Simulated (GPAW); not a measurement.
# Ballistic transport through biphenyl-4,4'-dithiol between two Pt chains, cheap and dear

Wanted: the zero-bias transmission of biphenyl-4,4'-dithiol between two Pt chains on a ladder of levels, with run times.

Method: GPAW LCAO, PAW setups; Landauer transmission from Green's functions with principal layers (ASE), zero bias, in GPAW 26.7.0.

**1. Starting point**

The cell holds 36 atoms: 14 Pt, 2 S, 8 H and 12 C. Its edges and angles: a = 11.942 Å, b = 9.932 Å, c = 45.679 Å, α = 90.0°, β = 90.0°, γ = 90.0°. Regions: left lead, 7 atoms (7 Pt); channel, 22 atoms (2 S, 8 H and 12 C); right lead, 7 atoms (7 Pt). Vacuum lies along a and b. The structure is stacked along c, and the current runs across the ab planes.

**2. Double-zeta polarised basis**

The script solves lead and junction separately, takes H and S in the orbital basis, and joins semi-infinite leads through their self-energies; the dzp basis is the working standard.

run.py reads:

```python
import json
import numpy as np
from ase import Atoms
from ase.transport.calculators import TransportCalculator
from gpaw import GPAW, FermiDirac
from gpaw.lcao.tools import get_lcao_hamiltonian
from scipy.linalg import eigh

# The junction with lead layers at both ends, along the third cell vector
device = Atoms(
    ['Pt', 'Pt', 'Pt', 'Pt', 'Pt', 'Pt', 'Pt', 'S', 'H', 'C', 'H', 'C', 'C', 'C', 'C', 'H', 'H', 'C', 'H', 'C', 'C', 'H', 'C', 'C', 'H', 'C', 'C', 'H', 'S', 'Pt', 'Pt', 'Pt', 'Pt', 'Pt', 'Pt', 'Pt'],
    positions=[
        [5.97102, 4.96613, 1.20000],
        [5.97102, 4.96613, 3.60000],
        [5.97102, 4.96613, 6.00000],
        [5.97102, 4.96613, 8.40000],
        [5.97102, 4.96613, 10.80000],
        [5.97102, 4.96613, 13.20000],
        [5.97102, 4.96613, 15.60000],
        [4.73308, 4.90328, 17.59652],
        [6.87509, 5.87071, 19.33439],
        [5.03900, 4.72637, 19.33933],
        [3.25000, 3.56796, 19.69586],
        [6.16515, 5.30169, 19.92925],
        [4.13628, 4.02028, 20.13489],
        [6.39085, 5.16125, 21.30346],
        [4.36359, 3.88199, 21.50877],
        [7.27116, 5.62914, 21.74052],
        [3.64976, 3.31418, 22.10273],
        [5.49500, 4.44880, 22.11700],
        [7.72747, 3.48424, 23.35548],
        [5.73311, 4.30395, 23.56225],
        [6.94737, 3.79367, 24.04854],
        [3.80017, 5.07558, 24.16087],
        [4.75213, 4.66949, 24.49822],
        [7.17429, 3.65510, 25.42247],
        [8.12372, 3.25000, 25.76497],
        [4.97737, 4.53323, 25.87292],
        [6.19227, 4.03003, 26.33982],
        [4.19181, 4.82255, 26.56634],
        [6.49070, 3.84119, 28.08271],
        [5.97102, 4.96613, 30.07944],
        [5.97102, 4.96613, 32.47944],
        [5.97102, 4.96613, 34.87944],
        [5.97102, 4.96613, 37.27944],
        [5.97102, 4.96613, 39.67944],
        [5.97102, 4.96613, 42.07944],
        [5.97102, 4.96613, 44.47944]],
    cell=[[11.94203, 0.0, 0.0], [0.0, 9.93226, 0.0], [0.0, 0.0, 45.67944]],
    pbc=True)

# One principal layer of the lead: the first 5 atoms of the device
lead = Atoms(
    ['Pt', 'Pt', 'Pt', 'Pt', 'Pt'],
    positions=[
        [5.97102, 4.96613, 1.20000],
        [5.97102, 4.96613, 3.60000],
        [5.97102, 4.96613, 6.00000],
        [5.97102, 4.96613, 8.40000],
        [5.97102, 4.96613, 10.80000]],
    cell=[[11.94203, 0.0, 0.0], [0.0, 9.93226, 0.0], [0.0, 0.0, 12.0]],
    pbc=True)

settings = dict(mode='lcao', basis='dzp', xc='PBE', h=0.2,
                occupations=FermiDirac(0.1), maxiter=250,
                mixer=dict(beta=0.1, nmaxold=8, weight=100.0),
                convergence=dict(density=0.0001))
energies = np.arange(-3, 3 + 1e-9, 0.075)
eta = 0.0001
n1, n2 = 1, 1
# k and -k transmit alike, so half of the mesh across the current serves
mesh = [(i, j) for i in range(n1) for j in range(n2) if (i, j) <= (-i % n1, -j % n2)]
weights = np.array([1 if (i, j) == (-i % n1, -j % n2) else 2 for i, j in mesh]) / (n1 * n2)

# [... helper functions left out ...]
fermi_lead = ground_state(lead, (1, 1, 10), 'lead.txt')
fermi_device = ground_state(device, (1, 1, 2), 'device.txt')
# [... loop over the mesh left out, but for ...]
        # Shift the lead onto the potential of the device's first layer
        shift = ((H[:, 0, 0] - H0[:, 0, 0]) / S0[0, 0]).real.mean()
# [...]
kT = 8.617333e-5 * 500
bias = [0.1, 0.2, 0.5, 1.0, 1.5, 2.0]
# [... integrals and printing left out ...]
```

Command:

```
$ OMP_NUM_THREADS=1 OPENBLAS_NUM_THREADS=1 python run.py
```

The program printed:

```text
basis functions: device 600, principal layer 135
Fermi level: lead -4.9625 eV, device -4.6237 eV; lead shifted by 0.0059 eV
largest coupling past the next layer 8.09e-06 eV, largest misfit of the first layer 0.232 eV
  E-E_F (eV)   T (one spin)  channels
    -3.000    9.9417e-01    3.0000
    -2.925    8.2037e-01    3.0000
    -2.850    7.0611e-01    3.0000
    -2.775    7.1915e-01    3.0000
    -2.700    8.1429e-01    3.0000
    -2.625    9.3668e-01    3.0000
    -2.550    9.9803e-01    3.0000
    -2.475    9.4350e-01    3.0000
    -2.400    8.1693e-01    3.0000
    -2.325    6.8760e-01    3.0000
    -2.250    5.8261e-01    3.0000
    -2.175    5.0762e-01    3.0000
    -2.100    4.5677e-01    3.0000
    -2.025    4.2487e-01    3.0000
    -1.950    4.0847e-01    3.0000
    -1.875    4.0682e-01    3.0000
[...]
2.475    2.4788e-03    1.0000
     2.550    3.3976e-03    1.0000
     2.625    4.9239e-03    1.0000
     2.700    7.6938e-03    1.0000
     2.775    1.3404e-02    1.0000
     2.850    2.7788e-02    1.0000
     2.925    7.9762e-02    1.0000
     3.000    4.7022e-01    1.0000
conductance at 500 K: 0.42191 G0 a cell; thermopower 32.52 uV/K
current from the zero-bias T(E) at 0.1 V: 3.2677 uA
current from the zero-bias T(E) at 0.2 V: 6.5225 uA
current from the zero-bias T(E) at 0.5 V: 15.397 uA
current from the zero-bias T(E) at 1.0 V: 22.112 uA
current from the zero-bias T(E) at 1.5 V: 26.88 uA
current from the zero-bias T(E) at 2.0 V: 32.418 uA
```

Run time: 5.6 min. Hardware: 1 thread of Intel Xeon Platinum 8488C (Sapphire Rapids), shared host; peak memory 2.1 GiB.

Numbers from this step:

```yaml
conductance: 0.4219 G₀
largest_coupling_past_the_next_principal_layer: 8.09e-6 eV
largest_misfit_of_the_first_principal_layer: 0.2319 eV
shift_that_aligns_the_lead: 0.005893 eV
basis_functions_of_the_junction: 600
basis_functions_of_a_principal_layer: 135
transmission_at_the_fermi_level_one_spin: 0.4232
open_channels_of_the_lead_at_the_fermi_level_one_spin: 4
```

One spin. Transmission, zone mean against energy, zero at the Fermi level:

energy (eV), transmission, zone mean and a bar:
```
  -3.0000      0.994 ##############################
  -2.7750      0.719 ######################
  -2.5500      0.998 ##############################
  -2.4750      0.944 ############################
  -2.2500      0.583 ##################
  -2.0250      0.425 #############
  -1.7250      0.429 #############
  -1.5000      0.544 ################
  -1.2750      0.681 ####################
  -0.9750      0.330 ##########
  -0.7500      0.235 #######
  -0.5250      0.203 ######
  -0.2250      0.664 ####################
   0.0000      0.423 #############
   0.2250      0.180 #####
   0.5250      0.043 #
   0.7500      0.001 
   0.9750      0.000 
   1.2750      0.000 
   1.5000      0.000 
   1.7250      0.000 
   2.0250      0.001 
   2.2500      0.001 
   2.4750      0.002 
   2.7750      0.013 
   3.0000      0.470 ##############
```

Crossings of the lead's bands, unfolded to its shortest repeat. The open channels, zone mean by energy, zero at the Fermi level:

```tsv
energy (eV)	open channels, zone mean
-3.00	3
-2.85	3
-2.70	3
-2.55	3
-2.33	3
-2.17	3
-2.02	3
-1.88	3
-1.73	3
-1.57	3
-1.35	4
-1.20	6
-1.05	6
-0.90	6
-0.75	6
-0.60	6
-0.38	6
-0.23	4
-0.07	4
0.00	4
0.07	4
0.23	4
0.38	3
0.60	3
0.75	1
0.90	1
1.05	1
1.20	1
1.35	1
1.57	1
1.73	1
1.88	1
2.02	1
2.17	1
2.33	1
2.55	1
2.70	1
2.85	1
3.00	1
```

Not self-consistent under bias; the bias window is split evenly. Current through one cell, from the zero-bias transmission against bias:

```tsv
bias (V)	current through one cell, from the zero-bias transmission (μA)
0.100	3.27
0.200	6.52
0.500	15.4
1.000	22.1
1.500	26.9
2.000	32.4
```

The transmission of the three most open eigenchannels by energy, zero at the Fermi level:

```tsv
energy (eV)	channel 1	channel 2	channel 3
-3.00	0.992	0.00190	3.1e-6
-2.77	0.718	0.00107	5.9e-6
-2.55	0.997	7.1e-4	9.8e-6
-2.40	0.816	5.9e-4	1.2e-5
-2.17	0.507	4.9e-4	1.2e-5
-1.95	0.408	4.3e-4	9.0e-6
-1.73	0.429	4.3e-4	4.1e-7
-1.57	0.504	3.4e-4	9.4e-7
-1.35	0.644	2.8e-4	2.7e-6
-1.12	0.490	2.0e-4	2.6e-6
-0.90	0.263	1.6e-4	2.8e-6
-0.75	0.234	1.8e-4	2.0e-6
-0.53	0.203	1.3e-4	2.2e-6
-0.30	0.273	1.9e-4	1.4e-6
-0.07	0.519	1.3e-4	1.9e-6
0.00	0.423	1.0e-4	2.0e-6
0.07	0.331	8.0e-5	2.1e-6
0.30	0.127	2.2e-5	5.3e-7
0.53	0.0425	7.6e-6	1.6e-7
0.75	6.5e-4	9.0e-12	0
0.90	5.2e-4	0	0
1.12	4.3e-4	0	0
1.35	4.1e-4	0	0
1.57	4.4e-4	0	0
1.73	5.0e-4	0	0
1.95	6.6e-4	0	0
2.17	0.00101	0	0
2.40	0.00189	0	0
2.55	0.00340	0	0
2.77	0.0134	0	0
3.00	0.470	0	0
```

Couplings past the next layer reach 8.1e-6 eV, small enough to drop; the matrix elements of the cell's first layer differ from the bulk lead's by up to 0.23 eV. That layer keeps its own values in the calculation, and only beyond it is the lead taken as perfect. The Fermi levels of lead and junction count from different zeros of potential, one for each periodic cell; with both set to zero, the small remaining shift is what aligns them. Without spin-orbit coupling, which is large for these atoms, channel counts and T are those of the scalar-relativistic bands. By hand: G = 0.4219 × 77.48 μS = 32.7 μS, a resistance of 30.6 kΩ; at 0.1 V a linear junction would pass 3.27 μA, and the integral over the bias window gives 3.27 μA.

**3. GPAW, szp: basis = "szp(dzp)"**

One radial function a shell plus polarisation makes the matrices smaller; the question is what that costs.

run.py: that of step 2 with these lines changed.

```diff
@@ -63,3 +63,3 @@
 
-settings = dict(mode='lcao', basis='dzp', xc='PBE', h=0.2,
+settings = dict(mode='lcao', basis='szp(dzp)', xc='PBE', h=0.2,
                 occupations=FermiDirac(0.1), maxiter=250,
```

The program printed:

```text
basis functions: device 368, principal layer 75
Fermi level: lead -5.0900 eV, device -5.0035 eV; lead shifted by 0.0006 eV
largest coupling past the next layer 8.13e-06 eV, largest misfit of the first layer 0.228 eV
  E-E_F (eV)   T (one spin)  channels
    -3.000    2.7991e-01    3.0000
    -2.925    3.3077e-01    3.0000
    -2.850    4.5294e-01    3.0000
    -2.775    6.7206e-01    3.0000
    -2.700    9.2915e-01    3.0000
    -2.625    9.7493e-01    3.0000
    -2.550    7.8493e-01    3.0000
    -2.475    5.8550e-01    3.0000
    -2.400    4.5079e-01    3.0000
    -2.325    3.6735e-01    3.0000
    -2.250    3.1712e-01    3.0000
    -2.175    2.7498e-01    3.0000
    -2.100    2.5627e-01    3.0000
    -2.025    2.4502e-01    3.0000
    -1.950    2.4151e-01    3.0000
    -1.875    2.4531e-01    3.0000
[...]
2.475    8.3293e-02    1.0000
     2.550    4.3499e-01    1.0000
     2.625    5.8329e-01    1.0000
     2.700    1.2978e-01    1.0000
     2.775    5.7287e-02    1.0000
     2.850    3.3506e-02    1.0000
     2.925    2.6554e-02    1.0000
     3.000    1.8973e-02    1.0000
conductance at 500 K: 0.30321 G0 a cell; thermopower 34.79 uV/K
current from the zero-bias T(E) at 0.1 V: 2.3517 uA
current from the zero-bias T(E) at 0.2 V: 4.714 uA
current from the zero-bias T(E) at 0.5 V: 11.417 uA
current from the zero-bias T(E) at 1.0 V: 16.401 uA
current from the zero-bias T(E) at 1.5 V: 19.137 uA
current from the zero-bias T(E) at 2.0 V: 21.817 uA
```

Run time: 4 min. Hardware: 1 thread; peak memory 2 GiB.

This step gave:

```yaml
conductance: 0.3032 G₀
largest_coupling_past_the_next_principal_layer: 8.13e-6 eV
largest_misfit_of_the_first_principal_layer: 0.2276 eV
shift_that_aligns_the_lead: 5.91e-4 eV
basis_functions_of_the_junction: 368
basis_functions_of_a_principal_layer: 75
transmission_at_the_fermi_level_one_spin: 0.3009
```

One spin. Table of transmission, zone mean by energy, zero at the Fermi level:

energy (eV), transmission, zone mean and a bar:
```
    -3.00      0.280 #########
    -2.77      0.672 #####################
    -2.62      0.975 ##############################
    -2.55      0.785 ########################
    -2.40      0.451 ##############
    -2.17      0.275 ########
    -1.95      0.242 #######
    -1.73      0.275 ########
    -1.57      0.328 ##########
    -1.35      0.377 ############
    -1.12      0.233 #######
    -0.90      0.122 ####
    -0.75      0.133 ####
    -0.53      0.104 ###
    -0.30      0.247 ########
    -0.23      0.541 #################
    -0.07      0.373 ###########
     0.00      0.301 #########
     0.07      0.236 #######
     0.30      0.090 ###
     0.53      0.030 #
     0.75      0.001 
     0.90      0.000 
     1.12      0.001 
     1.35      0.001 
     1.57      0.001 
     1.73      0.001 
     1.95      0.002 
     2.17      0.005 
     2.40      0.030 #
     2.55      0.435 #############
     2.62      0.583 ##################
     2.77      0.057 ##
     3.00      0.019 #
```

Crossings of the lead's bands, unfolded to its shortest repeat. The open channels, zone mean by energy, zero at the Fermi level:

```tsv
energy (eV)	open channels, zone mean
-3.0000	3
-2.7750	3
-2.4750	3
-2.2500	3
-2.0250	3
-1.7250	3
-1.5000	3
-1.2750	4
-0.9750	6
-0.7500	6
-0.5250	6
-0.2250	4
0.0000	4
0.2250	4
0.5250	3
0.7500	1
0.9750	1
1.2750	1
1.5000	1
1.7250	1
2.0250	1
2.2500	1
2.4750	1
2.7750	1
3.0000	1
```

Not self-consistent under bias; the bias window is split evenly. Current through one cell, from the zero-bias transmission against bias:

```tsv
bias (V)	current through one cell, from the zero-bias transmission (μA)
0.100	2.35
0.200	4.71
0.500	11.4
1.000	16.4
1.500	19.1
2.000	21.8
```

The transmission of the three most open eigenchannels by energy, zero at the Fermi level:

```tsv
energy (eV)	channel 1	channel 2	channel 3
-3.00	0.280	9.1e-5	1.2e-6
-2.85	0.453	8.5e-5	1.5e-6
-2.70	0.929	8.7e-5	1.7e-6
-2.55	0.785	9.7e-5	1.8e-6
-2.33	0.367	1.2e-4	2.1e-6
-2.17	0.274	7.9e-4	1.5e-7
-2.02	0.245	1.8e-4	3.8e-7
-1.88	0.245	2.0e-4	2.0e-7
-1.73	0.274	2.1e-4	6.8e-8
-1.57	0.328	2.1e-4	5.9e-9
-1.35	0.376	1.7e-4	1.3e-7
-1.20	0.230	1.3e-4	3.4e-7
-1.05	0.195	1.1e-4	5.5e-7
-0.90	0.122	9.6e-5	1.4e-6
-0.75	0.133	1.3e-4	1.4e-6
-0.60	0.136	1.1e-4	1.9e-6
-0.38	0.103	1.2e-4	1.5e-6
-0.23	0.540	1.5e-4	1.1e-6
-0.07	0.373	1.3e-4	1.5e-6
0.00	0.301	1.1e-4	1.6e-6
0.07	0.235	8.5e-5	1.6e-6
0.23	0.130	4.2e-5	9.7e-7
0.38	0.0630	1.2e-5	3.8e-8
0.60	0.0163	5.0e-6	2.0e-8
0.75	5.3e-4	0	0
0.90	5.0e-4	0	0
1.05	5.0e-4	0	0
1.20	5.4e-4	0	0
1.35	6.1e-4	0	0
1.57	8.3e-4	0	0
1.73	0.00112	0	0
1.88	0.00166	0	0
2.02	0.00276	0	0
2.17	0.00548	0	0
2.33	0.0148	0	0
2.55	0.435	0	0
2.70	0.130	0	0
2.85	0.0335	0	0
3.00	0.0190	0	0
```

The conductance, 0.303 G₀, lies 28 % below that of the dzp run.

**4. Minimal basis**

One function for each valence shell of the setup, as for a first survey of a large system.

run.py: that of step 3 with these lines changed.

```diff
@@ -63,3 +63,3 @@
 
-settings = dict(mode='lcao', basis='szp(dzp)', xc='PBE', h=0.2,
+settings = dict(mode='lcao', basis='sz(dzp)', xc='PBE', h=0.2,
                 occupations=FermiDirac(0.1), maxiter=250,
```

The program printed:

```text
basis functions: device 232, principal layer 60
Fermi level: lead -5.1125 eV, device -5.0927 eV; lead shifted by 0.0034 eV
largest coupling past the next layer 8.11e-06 eV, largest misfit of the first layer 0.085 eV
  E-E_F (eV)   T (one spin)  channels
    -3.000    3.9336e-01    3.0000
    -2.925    7.1316e-01    3.0000
    -2.850    9.9552e-01    3.0000
[...]
2.925    6.0574e-03    1.0000
     3.000    1.0860e-02    1.0000
conductance at 500 K: 0.21905 G0 a cell; thermopower 39.73 uV/K
current from the zero-bias T(E) at 0.1 V: 1.7018 uA
current from the zero-bias T(E) at 0.2 V: 3.428 uA
current from the zero-bias T(E) at 0.5 V: 8.4597 uA
current from the zero-bias T(E) at 1.0 V: 12.061 uA
current from the zero-bias T(E) at 1.5 V: 14.132 uA
current from the zero-bias T(E) at 2.0 V: 16.295 uA
```

The job ended after 3.1 min (1 thread; peak memory 2 GiB).

This step gave:

```
conductance                                    : 0.2191 G₀
largest coupling past the next principal layer : 8.11e-6 eV
largest misfit of the first principal layer    : 0.08520 eV
shift that aligns the lead                     : 0.003401 eV
basis functions of the junction                : 232
basis functions of a principal layer           : 60
transmission at the Fermi level (one spin)     : 0.2147
```

The conductance, 0.219 G₀, lies 48 % below that of the dzp run.

**5. RPBE in the dzp basis: xc = "RPBE"**

Back in the dzp basis, the functional changes from PBE to RPBE, to set the spread between functionals beside that between bases.

run.py: that of step 4 with these lines changed.

```diff
@@ -63,3 +63,3 @@
 
-settings = dict(mode='lcao', basis='sz(dzp)', xc='PBE', h=0.2,
+settings = dict(mode='lcao', basis='dzp', xc='RPBE', h=0.2,
                 occupations=FermiDirac(0.1), maxiter=250,
```

The program printed:

```text
basis functions: device 600, principal layer 135
Fermi level: lead -4.8568 eV, device -4.5259 eV; lead shifted by 0.0049 eV
largest coupling past the next layer 8.00e-06 eV, largest misfit of the first layer 0.229 eV
  E-E_F (eV)   T (one spin)  [channel counts left out]
    -3.000    9.9482e-01
    -2.925    8.2534e-01
    -2.850    7.1135e-01
[...]
2.925    6.0764e-02
     3.000    2.9242e-01
conductance at 500 K: 0.41431 G0 a cell; thermopower 32.45 uV/K
current from the zero-bias T(E) at 0.1 V: 3.209 uA
current from the zero-bias T(E) at 0.2 V: 6.407 uA
current from the zero-bias T(E) at 0.5 V: 15.232 uA
current from the zero-bias T(E) at 1.0 V: 22.088 uA
current from the zero-bias T(E) at 1.5 V: 26.855 uA
current from the zero-bias T(E) at 2.0 V: 32.435 uA
```

It took 5.6 min on 1 thread; peak memory 2.1 GiB.

This step gave:

```
conductance                                    : 0.4143 G₀
largest coupling past the next principal layer : 8.00e-6 eV
largest misfit of the first principal layer    : 0.2285 eV
shift that aligns the lead                     : 0.004904 eV
basis functions of the junction                : 600
basis functions of a principal layer           : 135
transmission at the Fermi level (one spin)     : 0.4157
```

One spin. Transmission, zone mean against energy, zero at the Fermi level:

energy (eV), transmission, zone mean and a bar:
```
    -3.00      0.995 ##############################
    -2.85      0.711 #####################
    -2.70      0.819 #########################
    -2.55      0.998 ##############################
    -2.33      0.680 ####################
    -2.17      0.508 ###############
    -2.02      0.426 #############
    -1.88      0.407 ############
    -1.73      0.430 #############
    -1.57      0.509 ###############
    -1.35      0.660 ####################
    -1.27      0.696 #####################
    -1.20      0.502 ###############
    -1.05      0.443 #############
    -0.90      0.265 ########
    -0.75      0.240 #######
    -0.60      0.245 #######
    -0.38      0.146 ####
    -0.23      0.658 ####################
    -0.07      0.508 ###############
     0.00      0.416 ############
     0.07      0.326 ##########
     0.23      0.177 #####
     0.38      0.085 ###
     0.60      0.025 #
     0.75      0.001 
     0.90      0.001 
     1.05      0.000 
     1.20      0.000 
     1.35      0.000 
     1.57      0.000 
     1.73      0.000 
     1.88      0.001 
     2.02      0.001 
     2.17      0.001 
     2.33      0.001 
     2.55      0.003 
     2.70      0.007 
     2.85      0.023 #
     3.00      0.292 #########
```

The conductance, 0.414 G₀, lies 1.8 % below that of the dzp run.

**6. All levels side by side**

Times are for 1 thread of Intel Xeon Platinum 8488C (Sapphire Rapids), shared host. Results by setting:

```tsv
no.	run	conductance (G₀)	time	memory (GiB)
1	dzp	0.4219	5.6 min	2.1
2	szp	0.3032	4 min	2.0
3	sz	0.2191	3.1 min	2.0
4	dzp RPBE	0.4143	5.6 min	2.1
```

(Continued in part 2 of 2.)

[Logs are printed without paths, hosts, clocks, repeated set-up lines and the standing remarks that a program may print on its own settings, such as how far it seeks lower states.]

[Hosts, paths, dates, database ids (printed as entryN), source tags and the programs' standing remarks are cut or masked in the printed files.]
